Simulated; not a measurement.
# GaN (honeycomb bilayer): the gap up the ladder of methods

Wanted: a ladder of band gaps for GaN (honeycomb bilayer), cheapest first.

Program: an electronic-structure code. Level of theory: density functionals, hybrids and G0W0, plane waves, PAW. Results are calculated unless marked as measured.

### Step 1. Set-up

The cell holds 4 atoms: 2 Ga and 2 N. Cell: a = 3.267 Å, b = 3.267 Å, c = 28.100 Å, α = 90.0°, β = 90.0°, γ = 120.0°. Regions: layer 1 (GaN-hc), 2 atoms (1 Ga and 1 N); layer 2 (GaN-hc), 2 atoms (1 Ga and 1 N). Vacuum lies along c.

The structure was relaxed with PBE-D3(BJ). The runs that relaxed it are not among those shown. The Coulomb interaction is cut off across the vacuum.

### Step 2. PBE on the 6×6×1 mesh

The cheap functional maps the bands first; the places of the edges decide which points the dearer methods must see.

This step: DFT, PBE, plane waves, PAW; PAW set soft_1.

The input, input.yaml:

```yaml
crystal:
  lattice:
    - [3.2666679666, 0.0, 0.0]
    - [-1.6333339833, 2.8290174448, 0.0]
    - [0.0, 0.0, 28.1]
  atoms:
    - { symbol: Ga, position: [0.3333333333, 0.6666666667, 0.4589579169] }
    - { symbol: "N", position: [0.6666666667, 0.3333333333, 0.4564219099] }
    - { symbol: Ga, position: [0.6666666667, 0.3333333333, 0.5410420831] }
    - { symbol: "N", position: [0.3333333333, 0.6666666667, 0.5435780901] }
  periodic: [true, true, false]
kpoints:
  mp_grid: { grid: [6, 6, 1] }
  band_path:
    path:
      - [0, 0, 0]
      - [0.5, 0, 0]
      - [0.3333333333333, 0.3333333333333, 0]
      - [0, 0, 0]
    npoints: 10
hamiltonian:
  xc: pbe
  pseudopotentials: { kind: paw, paw: { folder: soft_1 } }
scf:
  occupations: { method: fermi_dirac, width: 0.02 }
  n_extra_bands: 5
output:
  eigenvalues: true
  write_density: true
  write_potential: true
  elf: true
  volumetric_format: npy
```

On the command line:

```bash
$ dft run input.yaml --threads 4 --pin off --max-ram 17510MiB --backend cpu --events-out ev --progress --plain --runs-dir out
```

Numbers of over 12 decimals in the logs are rounded to 6 here.

The program printed:

```text
scf.n_extra_bands = 5 over 18 filled bands (N_el = 36.0): the run solves 23 bands
Engine: dft, aarch64-unknown-linux-gnu
Pseudopotentials: kind: paw
Pseudopotential: Ga, paw, valence charge 13, recommended cutoff 420 eV (normal), soft_1/Ga.paw
Pseudopotential: N, paw, valence charge 5, recommended cutoff 420 eV (normal), soft_1/N.paw
Functional definition: PBE
  parameter kappa = 0.804
  parameter beta = 0.066725
  exchange = pbe_x(kappa = kappa, mu = beta*pi^2/3)
  correlation = pbe_c(beta = beta)
Crystal: 4 atoms, lattice volume = 259.685 Å³
Basis set: ecut = 420 eV, 5169 PW (Γ)
Bands: 23, of which v1, the nominal top of the filled ones, is band 18 counted from 1 (17 counted from 0)
Symmetry: 12 space group operations
Space group: P-3m1 (ITA 164), of the structure as read, at distance tolerance 6.4e-5 Å
k-points: 7 of 36
Non-local potential: Ga, projectors of the file, l = 0: 2, l = 1: 2, l = 2: 3, l = 3: 1
Non-local potential: N, projectors of the file, l = 0: 2, l = 1: 2, l = 2: 1
PAW form: soft (Blöchl's): semilocal exchange-correlation on the pseudo side does not see the compensation charge
PAW one-centre angular grid: Ga, 590 points (default); XC on 64 Gauss nodes
PAW one-centre angular grid: N, 110 points (default); XC on 64 Gauss nodes
Initial density: superposition of atomic densities (neutral atoms: chi_scale 0, normalization atom)
Initial wavefunctions: pseudopotential atomic-orbital guess
Functional: x = pbe(κ = 0.804, μ = 0.219515), c = pbe(β = 0.066725)
SCF iter   1: F=—  HF=-8339.372222 eV  |F-HF|=—  |Δ(HF+E_count)|=         —  Δρ=7.25e-2  dr2=1.67e1  ethr=3.10e-3  ⟨swp⟩=10.1  Hψ=1036  notcnv=0
preconditioner: auto → none  [insulator: Δε(μ)=3.920 eV  Ē_g=15.917 eV  σ=0.020 eV  W_gap=1.00  n_scr=16 (ndim 8)  ℏωp=13.8 eV  f_vac=0.756  D(μ)=0.00/eV (n_scr^D=0)  ε∞_Penn≈1.8]
SCF iter   2: F=—  HF=-8336.012646 eV  |F-HF|=—  |Δ(HF+E_count)|=    3.36e0  Δρ=4.93e-2  dr2=5.14e0  ethr=3.10e-3  ⟨swp⟩=4.3  Hψ=473  notcnv=0  defer=7
SCF iter   3: F=—  HF=-8334.674036 eV  |F-HF|=—  |Δ(HF+E_count)|=    1.34e0  Δρ=1.19e-2  dr2=1.96e-1  ethr=3.10e-3  ⟨swp⟩=3.4  Hψ=426  notcnv=0  defer=7
SCF iter   4: F=—  HF=-8334.710955 eV  |F-HF|=—  |Δ(HF+E_count)|=   3.69e-2  Δρ=4.20e-3  dr2=1.51e-1  ethr=5.44e-4  ⟨swp⟩=5.3  Hψ=472  notcnv=0  defer=7
SCF iter   5: F=—  HF=-8334.661860 eV  |F-HF|=—  |Δ(HF+E_count)|=   4.91e-2  Δρ=1.25e-3  dr2=7.23e-3  ethr=4.19e-4  ⟨swp⟩=4.6  Hψ=404  notcnv=0  defer=7
SCF iter   6: F=—  HF=-8334.659772 eV  |F-HF|=—  |Δ(HF+E_count)|=   2.09e-3  Δρ=3.93e-4  dr2=4.12e-4  ethr=2.01e-5  ⟨swp⟩=3.7  Hψ=406  notcnv=0  defer=7
SCF iter   7: F=—  HF=-8334.659851 eV  |F-HF|=—  |Δ(HF+E_count)|=   7.82e-5  Δρ=3.42e-4  dr2=5.97e-4  ethr=1.14e-6  ⟨swp⟩=3.6  Hψ=410  notcnv=0  defer=7
SCF iter   8: F=—  HF=-8334.659624 eV  |F-HF|=—  |Δ(HF+E_count)|=   2.26e-4  Δρ=4.75e-5  dr2=5.72e-6  ethr=1.14e-6  ⟨swp⟩=2.9  Hψ=317  notcnv=0  defer=7
SCF iter   9: F=—  HF=-8334.659627 eV  |F-HF|=—  |Δ(HF+E_count)|=   2.27e-6  Δρ=8.25e-6  dr2=2.60e-7  ethr=1.59e-8  ⟨swp⟩=3.0  Hψ=348  notcnv=0  defer=7
SCF iter  10: F=-8334.659626 eV  HF=-8334.659626 eV  |F-HF|=1.89e-9  |Δ(HF+E_count)|=   1.20e-7  Δρ=7.21e-7  dr2=1.37e-9  ethr=2.78e-10  ⟨swp⟩=15.6  Hψ=862  notcnv=0
SCF 1 converged in 10 iterations: F = -8334.659626 eV  dr2 = 1.37e-9
[...]
NSCF: frozen V_eff on 31 k-points
WARN: The output density's exchange-correlation potential varies sharply where the density is thin. Do not read a vacuum level from v_tot or v_xc, or from such a field of the output density. On a cell that repeats whose density bears no net charge and no dipole along the vacuum's axis use v_es (v_loc + v_h of the components); under efield.dipole_correction with no amplitude use v_es + v_field, which holds any externa [...]
SCF converged after 10 iterations
Free energy (F): -8334.659626 eV
Harris-Foulkes:  -8334.659626 eV  (|F-HF|=1.89e-9)
Internal energy: -8334.659626 eV  (E = F + TS)
E sigma→0 (E₀):  -8334.659626 eV
Fermi energy:    -4.322488 eV
--- Per-component energies (eV) ---
  E_band       = -547.222776
  E_kinetic    = 478.836375
  E_local      = -73914.252273  (includes V_loc(G=0)·N_el)
  E_nonlocal   = -110.378029
  E_hartree    = 37063.746312
  E_xc         = -243.336325
  E_vxc        = -259.950907  (∫ρ·V_xc dr)
  E_paw        = -4247.383719  (= ΣΔE_a)
  E_vpaw       = -868.970929  (= ΣTr[D̂ρ^β])
  E_aug_tail   = 0.001391  (compensation charges beyond the density's cutoff)
  E_ewald      = 32638.106641
  E_smearing   = -0.000000  (= −TS)
  E_closure    = 0.000000  (closes the sum)
  Σ components = -8334.659626   (vs F -8334.659626, Δ=0.00e0)
--- Band table (eV; the first three rows and the last of 7) ---
  k-point 0: bands = [... 14 lower, -6.2516, -6.2516, -5.6725, -5.6725, -3.2904, -1.6960 (-1.6960°), -0.5524 (-0.5553°), -0.2365, ... 1 higher]
  k-point 1: bands = [... 14 lower, -7.3362, -6.7954, -6.0793, -5.7244, -1.9285, -1.0085 (-1.0085°), 0.0929 (0.0891°), 0.3227, ... 1 higher]
  k-point 2: bands = [... 14 lower, -7.8029, -7.6976, -6.8246, -5.4283, -0.9581, -0.4908, 0.4890 (0.4890°), 1.4898, ... 1 higher]
  k-point 6: bands = [... 14 lower, -10.3622, -9.0110, -6.0216, -6.0216, 0.6992, 0.6992, 2.4330, 2.5477, ... 1 higher]
  ° read free of the cell's end (the report's vacuum.weakly_bound_levels)
```

Wall time 3.4 s (4 threads of Arm Neoverse N1, shared host); peak memory 0.52 GiB.

This step gave:

* filled bands: 18
* gap: 2.041 eV
* valence top at: k = (0.200, 0.200, 0.000)
* conduction bottom at: Γ
* least direct gap: 2.382 eV
* cell height: 28.1 Å
* thickness between outer atoms: 2.449 Å
* ionisation potential (top face): 5.331 eV
* electron affinity (top face): 3.290 eV

The gap is indirect, with the least direct gap 0.34 eV higher.

### Step 3. PBE+SOC on the 6×6×1 mesh

The many-body steps leave out spin-orbit coupling, so its effect is taken from a two-component run, with twice the bands.

This step: DFT, PBE with spin-orbit coupling, plane waves, PAW; PAW set soft_1.

The input, input.yaml:

```yaml
crystal:
  lattice:
    - [3.2666679666, 0.0, 0.0]
    - [-1.6333339833, 2.8290174448, 0.0]
    - [0.0, 0.0, 28.1]
  atoms:
    - { symbol: Ga, position: [0.3333333333, 0.6666666667, 0.4589579169] }
    - { symbol: "N", position: [0.6666666667, 0.3333333333, 0.4564219099] }
    - { symbol: Ga, position: [0.6666666667, 0.3333333333, 0.5410420831] }
    - { symbol: "N", position: [0.3333333333, 0.6666666667, 0.5435780901] }
  periodic: [true, true, false]
kpoints:
  mp_grid: { grid: [6, 6, 1] }
  band_path:
    path:
      - [0.0, 0.0, 0.0]
      - [0.5, 0.0, 0.0]
      - [0.3333333333, 0.3333333333, 0.0]
      - [0.2, 0.2, 0.0]
    npoints: 1
hamiltonian:
  xc: pbe
  pseudopotentials: { kind: paw_fr, paw: { folder: soft_1 } }
scf:
  occupations: { method: fixed }
  n_extra_bands: 10
magnetization:
  noncollinear: true
  spin_orbit: true
output:
  eigenvalues: true
```

The program printed:

```text
[...]
non-collinear run that drives no moment, with spin-orbit: no starting moment large enough to seed its density (crystal.atoms[].spin), no starting occupations that ask for one, no magnetisation constraint and no magnetic field, so the semilocal B_xc is pinned to zero
Crystal: 4 atoms, lattice volume = 259.685 Å³
Basis set: ecut = 420 eV, 5169 PW (Γ)
Bands: 46, of which v1, the nominal top of the filled ones, is band 36 counted from 1 (35 counted from 0)
Symmetry: 12 space group operations + 12 with time reversal
[...]
k-points: 7 of 36
Projection manifold: j_resolved (fully-relativistic pseudo-atomic orbitals)
[...]
SCF iter   1: F=—  HF=-8339.530291 eV  |F-HF|=—  |Δ(HF+E_count)|=         —  Δρ=7.25e-2  dr2=1.67e1  dr2_m=0.00e0 (ungated)  ethr=3.10e-3  |M|=0.00e0 ∫|m|=0.00e0 μB  |m|>n=0.0e0 m-floor=0.0e0 τ_xc=0.0e0  β_m=0.30  ⟨swp⟩=6.3  Hψ=874  notcnv=0  defer=38
[...]
site 0: m = (+0.0000, +0.0000, +0.0000) μB, |m| = 0.0000 μB  (R = 0.78 Å)
  site 1: m = (+0.0000, +0.0000, +0.0000) μB, |m| = 0.0000 μB  (R = 0.78 Å)
  site 2: m = (+0.0000, +0.0000, +0.0000) μB, |m| = 0.0000 μB  (R = 0.78 Å)
  site 3: m = (+0.0000, +0.0000, +0.0000) μB, |m| = 0.0000 μB  (R = 0.78 Å)
Free energy (F): -8334.820067 eV
[...]
Internal energy: -8334.820067 eV  (E = F + TS)
E sigma→0 (E₀):  -8334.820067 eV
Fermi energy:    -5.395161 eV
[...]
--- Band table (eV; the first three rows and the last of 7) ---
  k-point 0: bands = [... 32 lower, -5.6773, -5.6773, -5.6692, -5.6692, -3.2906, -3.2906, -1.6963 (-1.6963°), -1.6963 (-1.6963°), ... 6 higher]
  k-point 1: bands = [... 32 lower, -6.0804, -6.0804, -5.7248, -5.7248, -1.9290, -1.9290, -1.0090 (-1.0090°), -1.0090 (-1.0090°), ... 6 higher]
  k-point 2: bands = [... 32 lower, -6.8259, -6.8259, -5.4287, -5.4287, -0.9592, -0.9592, -0.4915, -0.4915, ... 6 higher]
  k-point 6: bands = [... 32 lower, -6.0253, -6.0253, -6.0188, -6.0188, 0.6957, 0.6957, 0.6988, 0.6988, ... 6 higher]
  ° read free of the cell's end (the report's vacuum.weakly_bound_levels)
[key lines of the parts left out:]
SCF converged after 8 iterations
Magnetization: |M| = 0.0000 μB,  M = (+0.0000, +0.0000, +0.0000) μB
```

Wall time 13 s (4 threads); peak memory 1.1 GiB.

This step gave:

* gap: 2.041 eV
* valence top at: k = (0.200, 0.200, 0.000)
* conduction bottom at: Γ
* least direct gap: 2.379 eV
* cell height: 28.1 Å
* thickness between outer atoms: 2.449 Å
* ionisation potential (top face): 5.331 eV
* electron affinity (top face): 3.290 eV

The gap is that of PBE.

### Step 4. HSE06 on the 6×6×1 mesh

HSE06 mixes in a quarter of exact exchange at short range. Exchange couples all pairs of k points, which makes a full band path dear, so levels are read on the mesh and at chosen points.

This step: DFT, HSE06, plane waves, PAW; PAW set soft_1.

Changes to input.yaml since step 3:

```diff
@@ -21,10 +21,7 @@
 hamiltonian:
-  xc: pbe
-  pseudopotentials: { kind: paw_fr, paw: { folder: soft_1 } }
+  xc: hse06
+  pseudopotentials: { kind: paw, paw: { folder: soft_1 } }
 scf:
   occupations: { method: fixed }
-  n_extra_bands: 10
-magnetization:
-  noncollinear: true
-  spin_orbit: true
+  n_extra_bands: 5
 output:
```

The program printed:

```text
[...]
davidson cushion auto → on  (no smearing: the cushion is to keep the highest requested band from converging to the state above it; pin scf.eigensolver.cushion to override)
Crystal: 4 atoms, lattice volume = 259.685 Å³
Basis set: ecut = 420 eV, 5169 PW (Γ)
Bands: 23, of which v1, the nominal top of the filled ones, is band 18 counted from 1 (17 counted from 0)
[... 1 set-up line as in the run before ...]
[...]
k-points: 7 of 36
[...]
k-point 0: bands = [... 14 lower, -6.9861, -6.9861, -6.3439, -6.3439, -2.7370, -1.0444, -0.2627, -0.0851, ... 1 higher]
  k-point 1: bands = [... 14 lower, -8.0654, -7.5620, -6.7738, -6.4181, -1.3966, -0.5122, 0.4918, 0.5790, ... 1 higher]
  k-point 2: bands = [... 14 lower, -8.6770, -8.5197, -7.5652, -6.1373, -0.3877, 0.1627, 1.0076, 1.9521, ... 1 higher]
  k-point 6: bands = [... 14 lower, -11.3640, -9.9151, -6.7776, -6.7776, 1.3837, 1.3837, 2.9944, 3.6256, ... 1 higher]
  the weakly bound empty levels are not read free of the cell's end (exact_exchange)
[key lines of the parts left out:]
Free energy (F): -8335.519717 eV
Fermi energy:    -6.092326 eV
```

Elapsed: 73 s, on 4 threads; peak memory 3 GiB; 4.5 min of CPU time.

This step gave:

| Item | Value |
| --- | --- |
| gap | 3.300 eV |
| valence top at | k = (0.200, 0.200, 0.000) |
| conduction bottom at | Γ |
| least direct gap | 3.607 eV |
| ionisation potential (top face) | 6.037 eV |
| electron affinity (top face) | 2.737 eV |

The gap stands +1.26 eV against PBE.

### Step 5. G0W0@PBE, 6×6×1 mesh, 383 empty bands, screening to 75 eV, PAW set soft_1 files

G0W0 replaces the xc potential by the self-energy, built once from these orbitals. Only a window of levels is corrected, while the sums run over the empty bands that the input names. This step takes PAW set soft_1 files.

This step: G0W0 on PBE, plane waves, PAW; PAW set soft_1.

Changes to input.yaml since step 4:

```diff
@@ -13,11 +13,4 @@
   mp_grid: { grid: [6, 6, 1] }
-  band_path:
-    path:
-      - [0.0, 0.0, 0.0]
-      - [0.5, 0.0, 0.0]
-      - [0.3333333333, 0.3333333333, 0.0]
-      - [0.2, 0.2, 0.0]
-    npoints: 1
 hamiltonian:
-  xc: hse06
+  xc: pbe
   pseudopotentials: { kind: paw, paw: { folder: soft_1 } }
@@ -25,4 +18,8 @@
   occupations: { method: fixed }
-  n_extra_bands: 5
-output:
-  eigenvalues: true
+  convergence: { dr2_threshold: 1.0e-10 }
+gw:
+  n_empty_bands: 383
+  ecut_chi: 75.0
+  qp_bands: [v2, c2]
+  qp_kpoints: band_edges
+  screening: { model: contour_deformation }
```

The program printed:

```text
[...]
Crystal: 4 atoms, lattice volume = 259.685 Å³
Basis set: ecut = 420 eV, 5169 PW (Γ)
Bands: 22, of which v1, the nominal top of the filled ones, is band 18 counted from 1 (17 counted from 0)
[... 1 set-up line as in the run before ...]
[...]
k-points: 7 of 36
[...]
1    20     -1.0085    -8.2771    -2.9766   -12.3024  0.7945     0.0697     0.0402  root
[...]
6    17     -6.0216   -21.1646     3.2305   -17.1519  0.7421    -6.8205    -6.8038  root
     6    18     -6.0216   -21.1646     3.2305   -17.1519  0.7421    -6.8205    -6.8038  root
     6    19      0.6992    -6.7949    -3.8399   -11.5711  0.7809     1.6606     1.6355  root
     6    20      0.6992    -6.7949    -3.8399   -11.5711  0.7809     1.6606     1.6355  root
[key lines of the parts left out:]
SCF converged after 13 iterations
Free energy (F): -8334.659626 eV
Fermi energy:    -5.394666 eV
```

Run time: 2.3 min. Hardware: 4 threads; peak memory 1.9 GiB; 8.7 min of CPU time.

This step gave:

```yaml
bands_summed: 401
plane_waves_in_the_screening_matrix: 363
g0w0_gap_on_the_mesh: 3.755 eV
k_of_the_valence_top: 0.1667, 0.1667, 0
k_of_the_conduction_bottom: 0, 0, 0
starting_gap_on_the_mesh: 2.104 eV
least_direct_g0w0_gap_on_the_computed_points: 4.038 eV
```

The gap on the mesh goes from 2.10 eV to 3.75 eV, a correction of +1.65 eV. Between the two edge states, bare exchange in place of the xc potential would open the gap by 7.74 eV, and correlation takes back 6.09 eV. The start differs from the 2.04 eV found before because this mesh misses an edge.

### Step 6. All levels together

Times are wall times on 4 threads of Arm Neoverse N1, shared host, good to a factor of about two. G0W0 rows are gaps on the mesh, lowered by the amount that the mesh misses the start's edges, a rough step that assumes the same correction there, and left as they are where G0W0 moved an edge. Each GW time includes its own self-consistent start, and the row with a band path holds that path's cost.

```tsv
level	mesh	empty bands, cutoff	gap (eV)	least direct gap (eV)	time
PBE	6×6×1	-	2.04	2.38	3.4 s
PBE+SOC	6×6×1	-	2.04	2.38	13 s
HSE06	6×6×1	-	3.30	3.61	73 s
G0W0@PBE	6×6×1	383, 75 eV	3.69	-	2.3 min
```

### Step 7. Outcome

```json
{
  "PBE": "2.04 eV",
  "PBE+SOC": "2.04 eV",
  "HSE06": "3.30 eV",
  "G0W0@PBE": "3.69 eV (401 bands)",
  "how G0W0 is read": "gap on the mesh, lowered by the amount that the mesh misses the start's edges, a rough step that assumes the same correction there",
  "known limits": "not at the basis limit; coarse mesh for a sheet; no spin-orbit coupling"
}
```

What this shows: No functional comes within 0.25 eV of G0W0@PBE. Of the functionals, HSE06 lies nearest G0W0@PBE (−0.39 eV). Spin-orbit coupling changes the PBE gap by +0.0003 eV; only rows marked SOC hold it. Bands and cutoff are finite, so the gap is not at the basis limit. The miss can reach some tenths of an eV and take either sign; the mesh is an error of its own. The mesh in the plane is coarse for a sheet; gap and any exciton binding can still move on denser ones.

[Paths, hosts, dates, memory and timing lines, banners, echoed tables and standing remarks are left out of the program output.]

[Logs are printed without paths, hosts, clocks, repeated set-up lines and the standing remarks that a program may print on its own settings, such as how far it seeks lower states.]

[Runs of the session that timed out or met a known fault of the program may be left out.]

[Cells called generated may have been cut or substituted from an entry of the Crystallography Open Database or the Materials Project.]

[Hosts, paths, dates, database ids (printed as entryN), source tags and the programs' standing remarks are cut or masked in the printed files.]
